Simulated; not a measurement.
# What other settings do to the phonons of Be2Si (model cell, started as cuprite)

Wanted: the effect of changed and faulty phonon settings on Be2Si (model cell, started as cuprite).

Calculated with an electronic-structure code; DFT PBEsol, scalar-relativistic, plane waves, PAW.

The structure was built from a prototype and need not be the compound's stable phase.

## 1. Starting point

Symmetry: Pn-3m, No. 224, cubic system. Conventional cell: a = 4.925 Å, b = 4.925 Å, c = 4.925 Å, α = 90.00°, β = 90.00°, γ = 90.00°. Nearest to Si lie 4 Be at 2.13 Å. Nearest to Be lie 2 Si at 2.13 Å. Farther neighbours are not listed.

## 2. Linear response at the zone centre

The cell comes from relaxations at this level that are not shown. The zone centre comes first: it holds the modes that light can see, as far as symmetry allows. The response to a homogeneous field gives the Born charges and the dielectric tensor.

File input.yaml:

```yaml
crystal:
  lattice:
    - [4.9245737558, 0.0, 0.0]
    - [0.0, 4.9245737558, 0.0]
    - [0.0, 0.0, 4.9245737558]
  atoms:
    - { symbol: Si, position: [0.0, 0.0, 0.0] }
    - { symbol: Si, position: [0.5, 0.5, 0.5] }
    - { symbol: Be, position: [0.25, 0.25, 0.25] }
    - { symbol: Be, position: [0.75, 0.75, 0.25] }
    - { symbol: Be, position: [0.75, 0.25, 0.75] }
    - { symbol: Be, position: [0.25, 0.75, 0.75] }
kpoints:
  mp_grid: { grid: [6, 6, 6] }
hamiltonian:
  xc: pbesol
scf:
  occupations: { method: fixed }
output:
  eigenvalues: true
phonons:
  method: dfpt
  dielectric: true
  rigid_motions: translations
```

Command:

```sh
dft run input.yaml --threads 8 --pin off --max-ram 14336MiB --backend cpu --events-out ev --progress --plain --runs-dir out
```

Numbers of over 12 decimals in the logs are rounded to 6 here.

The log of the run:

```text
Engine: dft, aarch64-unknown-linux-gnu
Pseudopotentials: kind: paw
Pseudopotential: Si, paw, valence charge 4, recommended cutoff 420 eV (normal), Si.paw
Pseudopotential: Be, paw, valence charge 2, recommended cutoff 420 eV (normal), Be.paw
Functional definition: PBEsol
  exchange = pbesol_x
  correlation = pbesol_c
Crystal: 6 atoms, lattice volume = 119.428 Å³
Basis set: ecut = 420 eV, 2325 PW (Γ), exchange–correlation on 72×72×72 points (8 copies of the dense FFT grid, shifted against one another)
Bands: 14, of which v1, the nominal top of the filled ones, is band 8 counted from 1 (7 counted from 0)
Symmetry: 48 space group operations
k-points: 68 of 216 (irreducible under 2 space group operations, time reversal used)
Non-local potential: Si, projectors of the file, l = 0: 2, l = 1: 2, l = 2: 2
Non-local potential: Be, projectors of the file, l = 0: 2, l = 1: 2, l = 2: 1
PAW form: soft (Blöchl's): semilocal exchange-correlation on the pseudo side does not see the compensation charge
PAW frozen core: Si, regenerated for the run's functional, and the local potential with it (the file was generated under x = pbe(κ = 0.804, μ = 0.219515), c = pbe(β = 0.066725))
PAW frozen core: Be, regenerated for the run's functional, and the local potential with it (the file was generated under x = pbe(κ = 0.804, μ = 0.219515), c = pbe(β = 0.066725))
PAW one-centre angular grid: Si, 110 points (default); XC on 64 Gauss nodes
PAW one-centre angular grid: Be, 110 points (default); XC on 64 Gauss nodes
Initial density: superposition of atomic densities (neutral atoms: chi_scale 0, normalization atom), corrected by the library's trained network
Initial wavefunctions: pseudopotential atomic-orbital guess
Functional: x = pbesol(κ = 0.804, μ = 0.123457), c = pbesol(β = 0.046)
SCF iter   1: F=—  HF=-1598.240019 eV  |F-HF|=—  |Δ(HF+E_count)|=         —  Δρ=3.52e-3  dr2=2.89e-2  ethr=1.77e-3  ⟨swp⟩=5.0  Hψ=5402  notcnv=0  defer=204
preconditioner: auto → Resta (q_TF=auto, 1.952 Å⁻¹)  ε∞=6.0  [insulator: Δε(μ)=0.257 eV  Ē_g=6.091 eV  n_scr=18 (ndim 8)  ℏωp=13.6 eV  f_vac=0.000  ε∞_Penn≈6.0]
SCF iter   2: F=—  HF=-1598.233649 eV  |F-HF|=—  |Δ(HF+E_count)|=   6.37e-3  Δρ=1.69e-3  dr2=6.51e-3  ethr=1.80e-4  ⟨swp⟩=1.5  Hψ=1546  notcnv=0  defer=182
SCF iter   3: F=—  HF=-1598.232027 eV  |F-HF|=—  |Δ(HF+E_count)|=   1.62e-3  Δρ=2.97e-4  dr2=1.86e-4  ethr=4.07e-5  ⟨swp⟩=3.0  Hψ=1526  notcnv=0  defer=266
SCF iter   4: F=—  HF=-1598.232024 eV  |F-HF|=—  |Δ(HF+E_count)|=   2.11e-6  Δρ=6.96e-5  dr2=4.16e-6  ethr=1.16e-6  ⟨swp⟩=2.1  Hψ=1389  notcnv=0  defer=212
SCF iter   5: F=—  HF=-1598.232029 eV  |F-HF|=—  |Δ(HF+E_count)|=   4.58e-6  Δρ=5.19e-6  dr2=2.67e-8  ethr=2.60e-8  ⟨swp⟩=2.8  Hψ=1503  notcnv=0  defer=128
SCF iter   6: F=—  HF=-1598.232029 eV  |F-HF|=—  |Δ(HF+E_count)|=   4.97e-7  Δρ=4.87e-7  dr2=4.05e-10  ethr=1.67e-10  ⟨swp⟩=2.0  Hψ=1380  notcnv=0  defer=112
SCF iter   7: F=-1598.232029 eV  HF=-1598.232029 eV  |F-HF|=9.09e-13  |Δ(HF+E_count)|=  2.68e-11  Δρ=6.18e-8  dr2=6.89e-12  ethr=1.00e-12  ⟨swp⟩=12.2  Hψ=6959  notcnv=0
SCF 1 converged in 7 iterations: F = -1598.232029 eV  dr2 = 6.89e-12
  greatest PAW one-centre occupation: 0.650 electrons in one spin orbital (limit 2), on the Si atom at site 1 (counted from 0), in its partial waves of l = 0
NSCF: frozen V_eff on 54 k-points
DFPT response loops at Γ: preconditioner auto → Resta (q_TF=auto, 1.952 Å⁻¹)  ε∞=13.7 (no band partly filled); β = 1.00, the filter's whole step (`scf.mixing.beta` (0.50) is not read by the response loops at its default; to damp them type it under 1.00, their step now; it binds the ground state too); Broyden in place of MSR1
── the response to a field inside a basis, on 8×8×8 k-points: an SCF that follows is theirs, and a resumed run solves both again ──
Bands: 9, of which v1, the nominal top of the filled ones, is band 8 counted from 1 (7 counted from 0)
k-points: 20 of 512
Initial density: handed on by an earlier stage of this run
Initial wavefunctions: pseudopotential atomic-orbital guess (no wavefunctions were taken with the density)
Eigensolver: Dense (20 Hₖ)
SCF iter   1: F=—  HF=-1598.230647 eV  |F-HF|=—  |Δ(HF+E_count)|=         —  Δρ=3.79e-5  dr2=8.19e-7  ethr=1.00e-1
preconditioner: auto → Resta (q_TF=auto, 1.952 Å⁻¹)  ε∞=9.6  [insulator: Δε(μ)=0.595 eV  Ē_g=4.626 eV  n_scr=18 (ndim 8)  ℏωp=13.6 eV  f_vac=0.000  ε∞_Penn≈9.6]
SCF iter   2: F=—  HF=-1598.230647 eV  |F-HF|=—  |Δ(HF+E_count)|=   4.49e-7  Δρ=2.11e-5  dr2=2.93e-7  ethr=5.12e-9
SCF iter   3: F=-1598.230647 eV  HF=-1598.230647 eV  |F-HF|=2.24e-9  |Δ(HF+E_count)|=   1.70e-7  Δρ=1.73e-6  dr2=2.78e-9  ethr=1.83e-9
SCF 1 converged in 3 iterations: F = -1598.230647 eV  dr2 = 2.78e-9
DFPT response loops at Γ: preconditioner auto → Resta (q_TF=auto, 1.952 Å⁻¹)  ε∞=10.0 (no band partly filled); β = 1.00, the filter's whole step (`scf.mixing.beta` (0.50) is not read by the response loops at its default; to damp them type it under 1.00, their step now; it binds the ground state too); Broyden in place of MSR1
WARN: field response: ε∞ stands inside a basis, on 8×8×8 points; the force constants stand on the 6×6×6 k-mesh, whose period is 10.34 times the interband length at k = (0.0000, 0.0000, 0.0000), direct gap 0.321 eV, under 14: take them and everything formed from them as unconverged, and compare with a denser kpoints.mp_grid
SCF converged after 7 iterations
Free energy (F): -1598.232029 eV
Harris-Foulkes:  -1598.232029 eV  (|F-HF|=9.09e-13)
Internal energy: -1598.232029 eV  (E = F + TS)
E sigma→0 (E₀):  -1598.232029 eV
Fermi energy:    1.719952 eV
--- Per-component energies (eV) ---
  E_band       = -15.971856
  E_kinetic    = 142.715120
  E_local      = -133.398350  (includes V_loc(G=0)·N_el)
  E_nonlocal   = 75.716539
  E_hartree    = 36.886751
  E_xc         = -177.859645
  E_vxc        = -163.896185  (∫ρ·V_xc dr)
  E_paw        = -1227.364739  (= ΣΔE_a)
  E_vpaw       = -10.882513  (= ΣTr[D̂ρ^β])
  E_aug_tail   = 0.000010  (compensation charges beyond the density's cutoff)
  E_ewald      = -315.028960
  E_core_change = 0.101247  (= ΣΔE_core)
  E_smearing   = -0.000000  (= −TS)
  E_closure    = 0.000000  (closes the sum)
  Σ components = -1598.232029   (vs F -1598.232029, Δ=0.00e0)
--- Band table (eV; the first three rows and the last of 68) ---
  k-point 0: bands = [... 4 lower, 0.1946, 1.7200, 1.7200, 1.7200, 2.0405, 2.0405, 5.2182, 6.6462, ... 2 higher]
  k-point 1: bands = [... 4 lower, 0.2856, 1.2261, 1.6387, 1.6387, 2.2011, 2.9213, 5.7841, 5.8088, ... 2 higher]
  k-point 2: bands = [... 4 lower, 0.5352, 0.5352, 1.3932, 1.3932, 2.6805, 4.4772, 4.5446, 5.8706, ... 2 higher]
  k-point 67: bands = [... 4 lower, -0.5706, -0.3864, -0.3864, -0.3864, 5.0001, 5.0001, 5.0001, 7.5425, ... 2 higher]
--- Phonons (Γ-DFPT): 2 representative perturbations + reference, on 68 of 216 k-points (Σ response iterations 6) ---
  k mesh reduced under 2 symmetry operations, with k and −k counted as one. Each operation leaves every solved perturbation unchanged. A smaller set is not considered because the run solves the response to a homogeneous field
  ASR residual: 2.994e-5 → 0.000e0 eV/Å²; symmetrization residual: 1.973e-7 eV/Å²
  ASR residual per site (eV/Å²): 2.99e-5 2.99e-5 4.40e-6 4.40e-6 4.40e-6 4.40e-6
  Γ frequencies (cm⁻¹): -91.47 -91.47 -91.47 -82.61 -82.61 -82.61 0.00 0.00 0.00 289.03 289.03 318.36 318.36 318.36 734.44 769.45 769.45 769.45
  ε∞ (high-frequency dielectric tensor):
       11.623717     0.000000     0.000000
        0.000000    11.623717     0.000000
        0.000000     0.000000    11.623717
  softest optical mode at Γ: -91.47 cm⁻¹; the repairs (sum rule, projections) moved no ω² at Γ by more than (0.65 cm⁻¹)²
  Born effective charges Z* (e; rows j = field, columns β = displacement):
    site 0:
        -2.59162    0.00000   -0.00000
         0.00000   -2.59162    0.00000
        -0.00000   -0.00000   -2.59162
    site 1:
        -2.59162    0.00000   -0.00000
         0.00000   -2.59162    0.00000
         0.00000   -0.00000   -2.59162
    site 2:
         1.29581    0.50530    0.50530
         0.50530    1.29581    0.50530
         0.50530    0.50530    1.29581
    site 3:
         1.29581    0.50530   -0.50530
         0.50530    1.29581   -0.50530
        -0.50530   -0.50530    1.29581
    site 4:
         1.29581   -0.50530    0.50530
        -0.50530    1.29581   -0.50530
         0.50530   -0.50530    1.29581
    site 5:
         1.29581   -0.50530   -0.50530
        -0.50530    1.29581    0.50530
        -0.50530    0.50530    1.29581
  Z* charge neutrality: 3.232e-3 e pre-enforcement
  solved inside a basis spanned on kpoints, on 8×8×8 k-points, its susceptibility summed on 10×10×10: ε∞ is read to err by 5.7e-2, Z* by 1.8e-2 e (field_mesh: kpoints solves on kpoints); Z* is corrected for what the basis lacks
  optical modes at Γ without the LO–TO term, one row a degenerate level:
      ω (cm⁻¹)  modes    IR ((D/Å)²/amu)
        -91.47      3            16.9916
        -82.61      3             0.0000
        289.03      2             0.0000
        318.36      3             0.0000
        734.44      1             0.0000
        769.45      3            83.3815
  optical modes at Γ + LO–TO along q̂ = [1.0000, 0.0000, 0.0000]:
      ω (cm⁻¹)  modes    IR ((D/Å)²/amu)
        -91.47      2            11.3277
        -82.61      3             0.0000
        -15.80      1             4.9232
        289.03      2             0.0000
        318.36      3             0.0000
        734.44      1             0.0000
        769.45      2            55.5877
        797.09      1            28.5345
  optical modes at Γ + LO–TO along q̂ = [0.0000, 1.0000, 0.0000]:
      ω (cm⁻¹)  modes    IR ((D/Å)²/amu)
        -91.47      2            11.3277
        -82.61      3             0.0000
        -15.80      1             4.9232
        289.03      2             0.0000
        318.36      3             0.0000
        734.44      1             0.0000
        769.45      2            55.5877
        797.09      1            28.5345
  optical modes at Γ + LO–TO along q̂ = [0.0000, 0.0000, 1.0000]:
      ω (cm⁻¹)  modes    IR ((D/Å)²/amu)
        -91.47      2            11.3277
        -82.61      3             0.0000
        -15.80      1             4.9232
        289.03      2             0.0000
        318.36      3             0.0000
        734.44      1             0.0000
        769.45      2            55.5877
        797.09      1            28.5345
```

The job ended after 8.6 s (8 threads of Arm Neoverse V2, shared host; peak memory 0.88 GiB).

This step gave:

| Item | Value |
| --- | --- |
| gap on the k-mesh | 0.3206 eV |
| volume per atom | 19.90 Å³ |
| sum-rule residual before enforcement | 2.99e-5 eV/Å² |
| miss of the charge sum rule | 0.003232 e |
| estimated error of the dielectric tensor | 0.05672 |
| estimated error of the Born charges | 0.01837 e |
| point group | m-3m |
| highest optical mode at the zone centre (no LO-TO term) | 769.5 cm⁻¹ |
| lowest optical zone-centre mode | -91.47 cm⁻¹ |
| mean high-frequency dielectric constant | 11.62 |
| largest Born charge (third of the trace) | -2.592 e |
| top of the zone-centre spectrum with the field | 797.1 cm⁻¹ |

Without the LO-TO term. Patterns of degenerate modes are one choice out of their space. Modes at Γ, with each element's share of the kinetic energy (negative means imaginary):

```
mode  frequency (cm⁻¹)  symmetry  Si %  Be %
   1             -91.5       T1u    21    79
   2             -91.5       T1u    21    79
   3             -91.5       T1u    21    79
   4             -82.6       T2u     0   100
   5             -82.6       T2u     0   100
   6             -82.6       T2u     0   100
   7               0.0  acoustic    61    39
   8               0.0  acoustic    61    39
   9               0.0  acoustic    61    39
  10             289.0        Eu     0   100
  11             289.0        Eu     0   100
  12             318.4       T2g   100     0
  13             318.4       T2g   100     0
  14             318.4       T2g   100     0
  15             734.4       A2u     0   100
  16             769.5       T1u    18    82
  17             769.5       T1u    18    82
  18             769.5       T1u    18    82
```

Displacements in mode 3 (-91.5 cm⁻¹), the largest set to 1:
```
Si1  0.32 -0.34 -0.04
Si2  0.32 -0.34 -0.04
Be3 -1.00  0.89  0.04
Be4 -0.89  1.00  0.09
Be5 -0.12  0.17  0.92
Be6 -0.01  0.06 -0.79
```

Displacements in mode 17 (769.5 cm⁻¹), the largest set to 1:
```
Si1  0.64  0.00  0.00
Si2  0.64  0.00  0.00
Be3 -1.00 -0.99 -0.99
Be4 -1.00 -0.99  0.99
Be5 -1.00  0.99 -0.99
Be6 -1.00  0.99  0.99
```

Before it was imposed, the acoustic sum rule was missed by 3.0e-5 eV/Å² and the charge sum rule by 0.0032 e. Small misses are needed for a sound result but don't prove that mesh and cutoff are converged. The lowest optical mode is imaginary, 91.5i cm⁻¹, so the energy falls along it.

The log warns of the k mesh: “the force constants stand on the 6×6×6 k-mesh, whose period is 10.34 times the interband length at k = (0.0000, 0.0000, 0.0000), direct gap 0.321 eV, under 14: take them and everything formed from them as unconverged”.

## 3. The dispersion

Stability and thermal properties need the whole zone. Linear response on a 2×2×2 q mesh gives force constants as far as a supercell of that size would, and the tensors from the zone-centre run are typed in so that the long-range dipole term is interpolated apart.

input.yaml, the sections that differ from step 2:

```yaml
phonons:
  method: dfpt
  qmesh: [2, 2, 2]
  temperatures: { t_max: 1000, t_step: 50 }
  qpath:
    path:
      - [[0.0, 0.0, 0.0], [0.0, 0.5, 0.0], [0.5, 0.5, 0.0], [0.0, 0.0, 0.0], [0.5, 0.5, 0.5], [0.0, 0.5, 0.0]]
      - [[0.5, 0.5, 0.5], [0.5, 0.5, 0.0]]
    npoints: 10
  non_analytic_term:
    high_frequency_dielectric_tensor: [[11.6237, 0.0, 0.0], [0.0, 11.6237, 0.0], [0.0, 0.0, 11.6237]]
    born_effective_charges:
      - { species: Si, tensor: [[-2.5916, 0.0, 0.0], [0.0, -2.5916, 0.0], [0.0, 0.0, -2.5916]] }
      - { species: Si, tensor: [[-2.5916, 0.0, 0.0], [0.0, -2.5916, 0.0], [0.0, 0.0, -2.5916]] }
      - { species: Be, tensor: [[1.2958, 0.5053, 0.5053], [0.5053, 1.2958, 0.5053], [0.5053, 0.5053, 1.2958]] }
      - { species: Be, tensor: [[1.2958, 0.5053, -0.5053], [0.5053, 1.2958, -0.5053], [-0.5053, -0.5053, 1.2958]] }
      - { species: Be, tensor: [[1.2958, -0.5053, 0.5053], [-0.5053, 1.2958, -0.5053], [0.5053, -0.5053, 1.2958]] }
      - { species: Be, tensor: [[1.2958, -0.5053, -0.5053], [-0.5053, 1.2958, 0.5053], [-0.5053, 0.5053, 1.2958]] }
    source: "zone-centre run at this cell"
# crystal, kpoints, hamiltonian, scf, output: as in step 2
```

The log of the run:

```text
Warning: phonons: the dynamical matrix that this run interpolates holds no multipole term above the dipole-dipole one, and a site of this crystal is no centre of inversion, so its interpolated transverse optical and acoustic branches and sound speeds can stay off near Gamma, and the density of states and the thermodynamics with them. What a run solves at a wave vector of phonons.qpoints, Gamma apart, where the deck admits one, is free of this, and under fd what a larger phonons.supercell samples
[...]
Crystal: 6 atoms, lattice volume = 119.428 Å³
Basis set: ecut = 420 eV, 2325 PW (Γ), exchange–correlation on 72×72×72 points (8 copies of the dense FFT grid, shifted against one another)
Bands: 14, of which v1, the nominal top of the filled ones, is band 8 counted from 1 (7 counted from 0)
Symmetry: 48 space group operations
k-points: 20 of 216
[...]
SCF iter   1: F=—  HF=-1598.240014 eV  |F-HF|=—  |Δ(HF+E_count)|=         —  Δρ=3.52e-3  dr2=2.89e-2  ethr=1.77e-3  ⟨swp⟩=5.0  Hψ=1592  notcnv=0  defer=63
[...]
SCF iter   7: F=-1598.232029 eV  HF=-1598.232029 eV  |F-HF|=1.36e-12  |Δ(HF+E_count)|=  1.98e-11  Δρ=6.32e-8  dr2=7.18e-12  ethr=1.00e-12  ⟨swp⟩=10.2  Hψ=2216  notcnv=0
SCF 1 converged in 7 iterations: F = -1598.232029 eV  dr2 = 7.18e-12
[...]
NSCF: frozen V_eff on 20 k-points
[...]
DFPT response loops at q = (0, 0, 0) (fractional): preconditioner auto → Resta (q_TF=auto, 1.952 Å⁻¹)  ε∞=13.7 (no band partly filled); β = 1.00, the filter's whole step (`scf.mixing.beta` (0.50) is not read by the response loops at its default; to damp them type it under 1.00, their step now; it binds the ground state too); Broyden in place of MSR1
[...]
SCF converged after 7 iterations
Free energy (F): -1598.232029 eV
[...]
Internal energy: -1598.232029 eV  (E = F + TS)
E sigma→0 (E₀):  -1598.232029 eV
Fermi energy:    1.719952 eV
[...]
--- Band table (eV; the first three rows and the last of 20) ---
  k-point 0: bands = [... 4 lower, 0.1946, 1.7200, 1.7200, 1.7200, 2.0405, 2.0405, 5.2182, 6.6462, ... 2 higher]
  k-point 1: bands = [... 4 lower, 0.2856, 1.2261, 1.6387, 1.6387, 2.2011, 2.9213, 5.7841, 5.8088, ... 2 higher]
  k-point 2: bands = [... 4 lower, 0.5352, 0.5352, 1.3932, 1.3932, 2.6805, 4.4772, 4.5446, 5.8706, ... 2 higher]
  k-point 19: bands = [... 4 lower, -0.5706, -0.3864, -0.3864, -0.3864, 5.0001, 5.0001, 5.0001, 7.5425, ... 2 higher]
--- Phonons (Γ-DFPT): 2 representative perturbations + reference (Σ response iterations 6) ---
  ASR residual: 2.939e-5 → 0.000e0 eV/Å²; symmetrization residual: 3.785e-8 eV/Å²
  ASR residual per site (eV/Å²): 2.94e-5 2.94e-5 4.69e-6 4.69e-6 4.69e-6 4.69e-6
[...]
--- Phonons (arbitrary-q DFPT): 4 irreducible q on the 2×2×2 mesh ---
  q = [0.0000, 0.0000, 0.0000] (star 1, of the zone-centre solve; hermiticity 7.16e-9, symmetrization 3.02e-14): -91.47 -91.47 -91.47 -82.61 -82.61 -82.61 0.00 0.00 0.00 289.03 289.03 318.36 318.36 318.36 734.44 769.45 769.45 769.45
  q = [0.0000, 0.0000, -0.5000] (star 3, 4 solved perturbations in 284 linear systems a pass and spin channel, the states on 112 of 216 k-point pairs; hermiticity 1.44e-8, symmetrization 4.14e-15): -79.70 -79.70 -51.35 -51.35 65.95 65.95 114.29 114.29 172.56 172.56 228.97 228.97 322.33 322.33 766.92 766.92 768.35 768.35
[...]
sum rule: each row above includes the acoustic sum rule's correction from the zone centre's row sums; it moved no ω² by more than (0.57 cm⁻¹)²
  mesh force constants: q→R imaginary residual 1.98e-17; ASR residual 2.939e-5 → 0.000e0 eV/Å²; symmetrization residual 7.994e-15 eV/Å²
  interpolated dispersion: 63 rows × 18 modes
  density of states and harmonic sums: on the 14×14×14 q-mesh, interpolated from the force constants of a 2×2×2 supercell (with the dipole–dipole term of supplied tensors)
  largest difference from the sums on the solved wave vectors: F 1.91e-1 eV, S 2.39e-4 and C_V 4.77e-5 eV/K
  zero-point energy: 0.295278 eV/cell   skipped modes (ω ≤ 0): 619, of them read as no rigid motion or as one in doubt: 616 (5.071e0 modes/cell left out, lowest -105.32 cm⁻¹)   left out of the sums: 2.82e-1 of the cell's modes: C_V's classical limit lies that fraction below 3 k_B per atom; for a crystal, a wire or a layer, F and S can be off by more, and a phonons.interpolated_qmesh denser along its periods is the remedy for the sampling
```

It took 14 s on 8 threads; peak memory 0.83 GiB.

Numbers from this step:

```yaml
sum_rule_residual_before_enforcement: 2.94e-5 eV/Å²
lowest_frequency_on_the_path: -105.8 cm⁻¹
highest_frequency_on_the_path_or_at_a_solved_wavevector: 797.1 cm⁻¹
lowest_mode_on_the_q_mesh_acoustic_modes_at_gamma_apart: -96.74 cm⁻¹
```

Frequencies (cm⁻¹) solved at each irreducible wavevector; negative means imaginary. Frequencies by wavevector, by row:

```
q in reciprocal lattice units  star  mode 1  mode 2  mode 3  mode 4  mode 16  mode 17  mode 18
                        0 0 0     1   -91.5   -91.5   -91.5   -82.6    769.5    769.5    769.5
                     0 0 -0.5     3   -79.7   -79.7   -51.4   -51.4    766.9    768.4    768.4
                  0 -0.5 -0.5     3   -85.2   -85.2   -64.6   -64.6    764.5    770.6    770.6
               -0.5 -0.5 -0.5     1   -96.7   -96.7   -96.7   -42.7    774.1    774.1    774.1
```

Symmetry leaves 4 wavevectors to solve. The lowest mode among them, the acoustic zeros apart, lies at q = (-0.5, -0.5, -0.5) and is imaginary, 96.7i cm⁻¹, so the energy falls along it. Between them the interpolated path dips to 106i cm⁻¹.

(Part 1 of 2 ends here.)

[Logs are printed without paths, hosts, clocks, repeated set-up lines and the standing remarks that a program may print on its own settings, such as how far it seeks lower states.]

[Hosts, paths, dates, database ids (printed as entryN), source tags and the programs' standing remarks are cut or masked in the printed files.]
